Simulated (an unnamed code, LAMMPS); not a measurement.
# A ladder of settings on glassy 78SiO2-12MgO-6K2O-4TiO2 (mol %) (147 atoms), part 3 of 3

Aim: see how far forces, energy, pressure and gap of glassy 78SiO2-12MgO-6K2O-4TiO2 (mol %) (147 atoms) move when the settings change, and what each change costs. A setting counts as converged where the r.m.s. difference of forces stays under 1 % of the r.m.s. force.

unnamed code; Kohn-Sham DFT, PBE, PAW (set soft_2), plane waves.

The cell: 40 Si, 6 Mg, 6 K, 2 Ti and 93 O. The quench rate of 50 K/ps is many orders above laboratory rates. The starting topology of bonds comes from the classical model. Only the Γ point is sampled in the main run, in a cell whose shortest periodic width is 13 Å.

So far. Step 9 (Cutoff 600 eV): Forces differ from the reference by 0.6 meV/Å r.m.s., 0.044 % of their size, well within a tolerance of 1 %; the energy by -3.7 meV/atom. Step 10 (With basis.xc_grid = 3): Forces differ from the reference by 0.004 meV/Å r.m.s., 3.0e-4 % of their size, well within a tolerance of 1 %.

**11. All settings compared**

Differences are against the plane-wave reference (Kohn-Sham DFT, PBE, PAW (set soft_2), plane waves), whose r.m.s. force component is 1.36 eV/Å. Energies are set beside the reference only for runs with its functional, potentials and electron count. The program adds a Pulay correction for the finite basis to its stress, so pressure follows the cutoff otherwise than in a code without one. Times are for 8 threads of AMD EPYC 9R45, shared host. The reference's time includes grids, which some other runs skip.

```
                       run  Δ force, r.m.s. (meV/Å)  share of r.m.s. force (%)  Δ energy (meV/atom)  Δ pressure (GPa)  Δ gap (eV)  cycles     time  host memory (GiB)
                 reference                        -                          -                    -                 -           -      11     13 s                3.5
              k-mesh 2×2×2                    0.899                     0.0663               -0.190            0.0041      0.0022      11  1.9 min                 13
  support functions medium                     0.79                     0.0582                -4.80            0.0067     -4.0e-4      14     60 s                4.8
           dispersion D4 ‡                     18.4                       1.36                    -             -1.63           0      11     12 s                3.5
functional r2SCAN (500 eV)                      134                       9.89                    -             -4.34       0.326      11     25 s                6.6
           functional BLYP                     40.8                       3.01                    -              1.38      -0.055      12     12 s                3.5
             cutoff 600 eV                      0.6                     0.0443                -3.70            0.0085      1.0e-4      10     17 s                5.4
         basis.xc_grid = 3                    0.004                     3.0e-4               -0.006                 0           0      11     12 s                3.9
```

‡ The program warns that the dispersion model switches parameters near this geometry, so part of these differences may be an artefact.

**12. The reference in detail**

With the settings judged, the reference run is read for its physics.

Neighbours are counted within 2.12 Å (O-Si), 3.18 Å (O-K), 2.62 Å (O-Mg), 2.64 Å (O-Ti).

Length of the force by element and coordination:

| element | coordination | atoms | mean length of the force (eV/Å) | spread | least | most |
| --- | --- | --- | --- | --- | --- | --- |
| K | all | 6 | 0.521 | 0.401 | 0.205 | 1.31 |
| K | 4 | 2 | 0.811 | 0.501 | 0.310 | 1.31 |
| K | 5 | 1 | 0.205 | 0 | 0.205 | 0.205 |
| K | 6 | 3 | 0.432 | 0.237 | 0.257 | 0.768 |
| Mg | all | 6 | 1.40 | 0.253 | 1.06 | 1.82 |
| Mg | 3 | 1 | 1.28 | 0 | 1.28 | 1.28 |
| Mg | 4 | 3 | 1.55 | 0.251 | 1.22 | 1.82 |
| Mg | 5 | 2 | 1.22 | 0.158 | 1.06 | 1.38 |
| O | all | 93 | 1.91 | 1.06 | 0.436 | 6.43 |
| O | 2 | 59 | 1.84 | 1.12 | 0.436 | 6.43 |
| O | 3 | 29 | 2.00 | 0.855 | 0.452 | 3.87 |
| O | 4 | 5 | 2.22 | 1.26 | 0.670 | 3.39 |
| Si | all | 40 | 2.70 | 1.07 | 0.949 | 5.28 |
| Ti | all | 2 | 2.67 | 0.465 | 2.21 | 3.14 |
| Ti | 4 | 1 | 3.14 | 0 | 3.14 | 3.14 |
| Ti | 5 | 1 | 2.21 | 0 | 2.21 | 2.21 |

Löwdin charges by element and coordination (they lack the spilled electrons, 0.068 e an atom on average):

| element | coordination | atoms | mean charge (e) | spread | least | most |
| --- | --- | --- | --- | --- | --- | --- |
| K | all | 6 | 0.872 | 0.0176 | 0.847 | 0.895 |
| K | 4 | 2 | 0.882 | 0.0124 | 0.870 | 0.895 |
| K | 5 | 1 | 0.866 | 0 | 0.866 | 0.866 |
| K | 6 | 3 | 0.866 | 0.0198 | 0.847 | 0.893 |
| Mg | all | 6 | 1.64 | 0.0074 | 1.62 | 1.65 |
| Mg | 3 | 1 | 1.64 | 0 | 1.64 | 1.64 |
| Mg | 4 | 3 | 1.63 | 0.008 | 1.62 | 1.64 |
| Mg | 5 | 2 | 1.64 | 0.0053 | 1.64 | 1.65 |
| O | all | 93 | -0.839 | 0.0945 | -1.08 | -0.581 |
| O | 2 | 59 | -0.810 | 0.0671 | -1.02 | -0.581 |
| O | 3 | 29 | -0.867 | 0.101 | -1.08 | -0.725 |
| O | 4 | 5 | -1.02 | 0.0742 | -1.08 | -0.878 |
| Si | all | 40 | 1.76 | 0.0427 | 1.64 | 1.83 |
| Ti | all | 2 | 1.39 | 0.0114 | 1.38 | 1.40 |
| Ti | 4 | 1 | 1.38 | 0 | 1.38 | 1.38 |
| Ti | 5 | 1 | 1.40 | 0 | 1.40 | 1.40 |

States in the cell by windows of 1 eV, zero at the Fermi level; the larger projections on atomic orbitals stand beside the total:

| from (eV) | to (eV) | total | O p | Si p |
| --- | --- | --- | --- | --- |
| -10 | -9 | 35.5 | 26.7 | 6.0 |
| -9 | -8 | 42.1 | 32.6 | 8.1 |
| -8 | -7 | 32.8 | 26.0 | 3.4 |
| -7 | -6 | 84.6 | 72.1 | 6.1 |
| -6 | -5 | 101.7 | 91.8 | 3.9 |
| -5 | -4 | 96.6 | 90.2 | 2.4 |
| -4 | -3 | 69.7 | 66.4 | 1.2 |
| -3 | -2 | 34.1 | 32.4 | 0.7 |
| -2 | -1 | 3.9 | 3.6 | 0.1 |
| -1 | 0 | 0.1 | 0.1 | 0.0 |
| 0 | 1 | 0.8 | 0.1 | 0.0 |
| 1 | 2 | 11.2 | 1.4 | 0.2 |
| 2 | 3 | 15.8 | 1.9 | 1.3 |
| 3 | 4 | 23.6 | 2.0 | 4.6 |
| 4 | 5 | 40.9 | 3.1 | 11.3 |

Between -26 and -10 eV lie 279 more states.

The stored curve holds about 780 of the 856 electrons; the rest, give or take the few that broadening carries across the Fermi level, lie in deeper levels below its range.

The levels nearest the highest filled one (over half full), pooled over k-points and spins:

```csv
level less the highest filled one (eV),occupation
-1.35,2
-1.28,2
-1.08,2
-1.02,2
-0.0864,2
0,2
2.12,0
2.36,0
2.38,0
2.42,0
2.66,0
3.04,0
```

Electrostatic potential energy in the bc plane at fractional x = 0.330, with atoms of Si and Mg and K and O within 0.2 Å of it. With pseudopotentials it is smooth inside the atoms' cores, unlike the true potential.

Ten even steps from '0' (-40 eV) to '9' (10 eV), each cell a mean:
```
899999999999864357899988778999999987
999999999999986579999999988889999999
999999999999998899999999987567899999
999999999999999999999999861004899999
999999888999999999999999861004899999
999998413788999999999999987668899999
789998412556875688889999999999998866
268999875213675688778999999999987300
168999987435789988763478888999986200
578999997325899999840158778779998533
889999996102899999986688884004898888
999999999657899999999999995103788999
999999999999999999999999998642257899
999999999999999999999999998620037899
999999999999999999999999999753368999
999999999999999999999999999988888999
999999999999999999999999999999999899
479999988889999999999999999999999874
049999752247999999999999999999999840
368998610016899999999999999999999974
667898730022248999999987788999999988
567899887761016889998752247899999986
268999999996554457877620016899999831
279999999999851026888752247899999830
```
Columns run along b (12.8 Å; values clipped at the 3rd and 97th percentile), rows up along c (12.8 Å). Atoms in or near the plane, at fractional coordinates: Si at (0.24, 0.17), Mg at (0.76, 0.83), K at (0.97, 0.65), O at (0.28, 0.56), O at (0.77, 0.54), O at (0.99, 0.22), O at (0.34, 0.10).

Valence density in the bc plane at fractional x = 0.330, with atoms of Si and Mg and K and O within 0.2 Å of it. It is the smooth field of the valence electrons, not physical close to the nuclei.

Ten steps, logarithmic in the rise over the least value, from '0' (0 e/Å³) to '9' (15 e/Å³), each cell a mean:
```
320000000000123432111112343210000134
000000000000134432000001233210000001
000000000000123321000000122321000000
000000000000001100000000027984110000
000001333200000000000000017984111000
000013576421122210000100012321110000
210013566422345531111100011100001233
531001233322345432122211111100002566
641000012333222211246542111110013677
420000013665310001357753223443102455
100000024786410000135432135776310111
000000013554210000011110125776310000
000000000111100000000000012443211110
000000000000011110000000001122222110
000000000000011110000000000123332100
000000000000001100001111000112332100
210000001110000000012331000001111112
642000112211000000012221000000001246
863101122221000000000111111000001368
642111221123321000000001222100000246
322222321246653100000011232100000122
422223221247774211222221222100000134
642111110124553222344321121100001367
642000000001222222333222232100001367
```
Columns run along b (12.8 Å), rows up along c (12.8 Å). Atoms in or near the plane, at fractional coordinates: Si at (0.24, 0.17), Mg at (0.76, 0.83), K at (0.97, 0.65), O at (0.28, 0.56), O at (0.77, 0.54), O at (0.99, 0.22), O at (0.34, 0.10).

Mean Löwdin charges: K +0.87, Mg +1.64, O -0.84, Si +1.76, Ti +1.39 e (they miss 1.2 % of the electrons, so they add up to more than the cell's charge).

**13. Distances and neighbours**

Bonds and neighbours are counted at the geometry of the runs.

Density 2.43 g/cm³, 14.32 Å³ an atom.

Pair distribution functions g(r), in bins of 0.2 Å:

| r (Å) | total | O-O | O-Si | O-K | O-Mg | O-Ti | Si-Si |
| --- | --- | --- | --- | --- | --- | --- | --- |
| 1.40 | 0.04 | 0.00 | 0.10 | 0.00 | 0.00 | 0.00 | 0.00 |
| 1.60 | 4.49 | 0.00 | 13.00 | 0.00 | 0.00 | 0.00 | 0.00 |
| 1.80 | 0.42 | 0.00 | 0.68 | 0.00 | 0.85 | 8.20 | 0.00 |
| 2.00 | 0.30 | 0.00 | 0.00 | 0.00 | 4.57 | 3.65 | 0.00 |
| 2.20 | 0.13 | 0.00 | 0.00 | 0.00 | 2.54 | 0.00 | 0.00 |
| 2.40 | 0.22 | 0.45 | 0.04 | 0.00 | 0.51 | 0.00 | 0.00 |
| 2.60 | 2.12 | 4.92 | 0.07 | 1.99 | 0.45 | 0.00 | 0.00 |
| 2.80 | 0.96 | 1.90 | 0.00 | 2.48 | 0.40 | 0.55 | 0.26 |
| 3.00 | 0.62 | 0.49 | 0.05 | 1.19 | 0.35 | 0.00 | 3.39 |
| 3.20 | 0.93 | 0.72 | 0.37 | 0.88 | 0.75 | 0.45 | 3.72 |
| 3.40 | 0.76 | 0.64 | 0.89 | 0.53 | 0.38 | 0.00 | 0.19 |
| 3.60 | 0.98 | 0.67 | 1.43 | 1.15 | 0.82 | 0.00 | 0.00 |
| 3.80 | 0.96 | 0.56 | 1.55 | 0.42 | 1.35 | 2.50 | 0.15 |
| 4.00 | 1.14 | 0.74 | 1.83 | 0.85 | 1.43 | 1.11 | 0.65 |
| 4.20 | 1.20 | 0.75 | 1.98 | 0.94 | 0.94 | 0.78 | 0.71 |
| 4.40 | 1.06 | 0.87 | 1.13 | 1.25 | 1.62 | 2.10 | 1.47 |
| 4.60 | 0.97 | 1.14 | 0.74 | 0.99 | 1.35 | 1.26 | 1.08 |
| 4.80 | 1.09 | 1.35 | 0.66 | 1.49 | 1.04 | 0.39 | 1.73 |
| 5.00 | 1.07 | 1.50 | 0.65 | 1.21 | 0.78 | 0.55 | 1.13 |
| 5.20 | 1.09 | 1.40 | 0.74 | 1.45 | 0.95 | 0.67 | 1.05 |
| 5.40 | 0.90 | 1.00 | 0.77 | 0.72 | 0.77 | 1.07 | 1.23 |
| 5.60 | 0.92 | 0.83 | 0.95 | 0.81 | 0.82 | 0.86 | 1.07 |
| 5.80 | 0.96 | 0.78 | 1.07 | 1.02 | 0.93 | 1.47 | 1.16 |
| 6.00 | 0.96 | 0.78 | 1.18 | 0.79 | 1.04 | 0.75 | 0.76 |
| 6.20 | 1.01 | 1.03 | 1.17 | 0.78 | 0.90 | 0.94 | 0.35 |

Bonds by pair of elements; cutoffs follow the first minimum of g(r), held within bounds set by covalent radii, and pairs that aren't listed don't count as bonded:

```csv
pair A-B,cutoff (Å),bonds,mean length (Å),spread (Å),shortest (Å),B about A,A about B
O-Si,2.12,160,1.62,0.047,1.48,1.72,4
O-K,3.18,31,2.81,0.164,2.52,0.333,5.17
O-Mg,2.62,25,2.09,0.176,1.88,0.269,4.17
O-Ti,2.64,9,1.85,0.063,1.73,0.097,4.5
```

How many atoms have how many bonded neighbours:

```
element  mean   2   3   4  5  6
      K  5.17   0   0   2  1  3
     Mg  4.17   0   1   3  2  0
      O  2.42  59  29   5  0  0
     Si     4   0   0  40  0  0
     Ti   4.5   0   0   1  1  0
```

Bond angles, per cent of each kind in bins of 5°:

```csv
angle (°),O-Si-O,Si-O-Si,O-K-O,K-O-Si,O-Mg-O
45–50,0.0,0.0,1.5,0.0,0.0
50–55,0.0,0.0,13.4,0.0,0.0
55–60,0.0,0.0,9.0,0.0,0.0
60–65,0.0,0.0,1.5,0.0,2.4
65–70,0.0,0.0,7.5,0.0,2.4
70–75,0.0,0.0,3.0,0.0,2.4
75–80,0.0,0.0,1.5,8.2,2.4
80–85,0.0,0.0,7.5,8.2,4.9
85–90,0.0,0.0,3.0,6.1,7.3
90–95,0.4,0.0,1.5,18.4,12.2
95–100,5.4,0.0,7.5,8.2,17.1
100–105,21.2,0.0,4.5,6.1,7.3
105–110,30.4,0.0,7.5,14.3,4.9
110–115,27.5,0.0,4.5,8.2,4.9
115–120,10.8,0.0,6.0,4.1,7.3
120–125,3.8,0.0,7.5,4.1,0.0
125–130,0.4,4.4,0.0,6.1,2.4
130–135,0.0,7.3,1.5,2.0,2.4
135–140,0.0,13.2,1.5,0.0,0.0
140–145,0.0,16.2,0.0,2.0,0.0
145–150,0.0,10.3,3.0,2.0,7.3
150–155,0.0,13.2,3.0,2.0,4.9
155–160,0.0,14.7,1.5,0.0,2.4
160–165,0.0,10.3,1.5,0.0,2.4
165–170,0.0,4.4,1.5,0.0,2.4
170–175,0.0,5.9,0.0,0.0,0.0
```

Bond angles (no mean is given where the spread exceeds 20°):

| angle | count | mean (°) | spread (°) |
| --- | --- | --- | --- |
| O-Si-O | 240 | 109 | 5.9 |
| Si-O-Si | 68 | 149 | 12 |
| O-K-O | 67 | - | - |
| K-O-Si | 49 | 104 | 18.3 |
| O-Mg-O | 41 | - | - |

Oxygen atoms by the number of network formers (Si, P, Ge, B, Al, As, Ga) bound to them:

```
network formers bound to O  O atoms  per cent
                         0        1       1.1
                         1       24      25.8
                         2       68      73.1
```

Network units: each former by its oxygen neighbours and how many of them bridge to another former:

```csv
former,O neighbours,bridging O,atoms
Si,4,2,6
Si,4,3,12
Si,4,4,22
```

Bond length by coordination (bonds to H left out):

```
element  coordination  atoms  mean bond length (Å)
      K             4      2                  2.80
      K             5      1                   2.8
      K             6      3                  2.82
     Mg             3      1                  1.90
     Mg             4      3                  2.07
     Mg             5      2                  2.18
      O             2     59                  1.66
      O             3     29                  2.02
      O             4      5                  2.18
     Ti             4      1                  1.81
     Ti             5      1                  1.88
```

Rings of the network by King's shortest-path rule, up to 12 atoms, one path for each pair of neighbours; H, halogens, alkali and alkaline-earth atoms are left out, and the last column divides by all other atoms, bonded or not:

| ring size (atoms) | rings | per network atom |
| --- | --- | --- |
| 6 | 1 | 0.007 |
| 8 | 6 | 0.044 |
| 10 | 9 | 0.067 |
| 12 | 18 | 0.133 |

For some of the pairs, g(r) has its first main peak near 2.6 Å (O-O), 1.6 Å (O-Si), 2.8 Å (O-K), 2.0 Å (O-Mg), 1.9 Å (O-Ti) and 3.1 Å (Si-Si). By these cutoffs 50 % of K atoms have 6, 50 % of Mg atoms have 4, 63 % of O atoms have 2 and all Si atoms have 4 bonded neighbours. The O-Si-O angle averages 109° with a spread of 6°. Counting bonds to Si alone, not to Ti, 73 % of the oxygens join two of these atoms and 26 % one; 1 % join none. The commonest Si unit has 4 oxygens, 4 of them shared with other formers (22 of 40 atoms). Rings of 12 atoms are the most common (53 % of those counted); sizes run from 6 to 12, where the search stops.

The surroundings of O128, which has 4 bonded neighbours where the commonest count for O is 2, nearest first, numbered as they follow in the input and with coordinates relative to it.

| atom | x | y | z | distance (Å) | bonds | Löwdin charge (e) | Fx | Fy | Fz (eV/Å) |
| --- | --- | --- | --- | --- | --- | --- | --- | --- | --- |
| O128 | 0.00 | 0.00 | 0.00 | 0.00 | 4 | -1.04 | 1.83 | 1.84 | 1.65 |
| Si25 | -1.10 | -0.83 | -0.75 | 1.57 | 4 | 1.64 | -1.44 | 0.62 | -3.83 |
| Mg44 | 0.23 | 2.10 | -0.11 | 2.12 | 4 | 1.62 | -0.56 | 0.14 | -1.73 |
| O141 | -1.51 | -1.97 | 0.33 | 2.51 | 4 | -0.88 | -0.99 | -1.34 | 2.95 |
| Mg46 | 0.38 | -2.00 | 1.51 | 2.53 | 5 | 1.64 | -0.78 | -0.46 | 0.56 |
| O126 | -0.50 | -1.80 | -1.88 | 2.65 | 3 | -1.04 | 0.99 | -0.28 | -0.64 |
| O98 | -2.44 | -0.11 | -1.41 | 2.82 | 2 | -0.82 | 0.18 | -0.24 | 1.75 |
| K50 | 2.10 | -1.47 | -1.20 | 2.84 | 6 | 0.85 | 0.01 | -0.07 | -0.26 |
| O104 | -1.04 | 2.57 | -1.57 | 3.19 | 2 | -1.00 | 0.81 | 0.22 | 0.41 |
| K48 | 1.27 | 1.31 | 2.64 | 3.21 | 5 | 0.87 | 0.08 | -0.03 | 0.18 |

The column of bonds counts only the pairs O-Si within 2.12 Å, O-K within 3.18 Å, O-Mg within 2.62 Å, O-Ti within 2.64 Å; other neighbours, such as metal atoms beside each other in a compound, aren't counted, and periodic images can show an atom twice.

**14. Results**

| Item | Value |
| --- | --- |
| free energy per atom | -708.3309 eV/atom |
| pressure | 5.073 GPa |
| r.m.s. force component | 1.356 eV/Å |
| gap (highest filled to lowest empty level) | 2.12 eV |
| wall time of the 8 DFT runs | 4.5 min |

In words: Tightening the reference moves its forces by 0.044 % with a cutoff of 600 eV and 0.066 % with the k-mesh 2×2×2, within the tolerance. Of the other numerical variants, basis.xc_grid = 3 (3.0e-4 %) and support functions medium (0.058 %) stay within 1 % of the reference. Dispersion D4 (1.4 %) is in doubt, since the dispersion model switches parameters near this geometry. Among the changes of functional, dispersion, potentials or spin set against this reference that can be judged, functional r2SCAN (500 eV) moves the forces most, by 134 meV/Å r.m.s. (9.9 %). Left aside here: dispersion D4 (18 meV/Å). At 147 atoms the run with support functions medium takes roughly 4.6 times the time of plane waves (whose run also made extra analyses, so the like-for-like ratio is larger), in 14 SCF cycles against 11. In energy the support functions at preset levels lie below plane waves at 420 eV. Their grid holds more waves than that cutoff, so part of the difference is likely the reference's own basis error.

The highest filled and lowest empty levels differ by 2.12 eV (at Γ alone); a semilocal functional tends to put such gaps too low. In a disordered cell it changes from sample to sample, and tail or defect levels can set it. By these cutoffs 50 % of K atoms have 6, 50 % of Mg atoms have 4, 63 % of O atoms have 2 and all Si atoms have 4 bonded neighbours.

Caveats: The force components of 1.4 eV/Å r.m.s. reflect the temperature of the frame as well as the gap between the generating potential and DFT. The pressure of 5.1 GPa is that of one thermal frame, in which the classical model's bond lengths enter as well as the volume, without the kinetic term.

[Logs are printed without paths, hosts, clocks, repeated set-up lines and the standing remarks that a program may print on its own settings, such as how far it seeks lower states.]

[Hosts, paths, dates, database ids (printed as entryN), source tags and the programs' standing remarks are cut or masked in the printed files.]
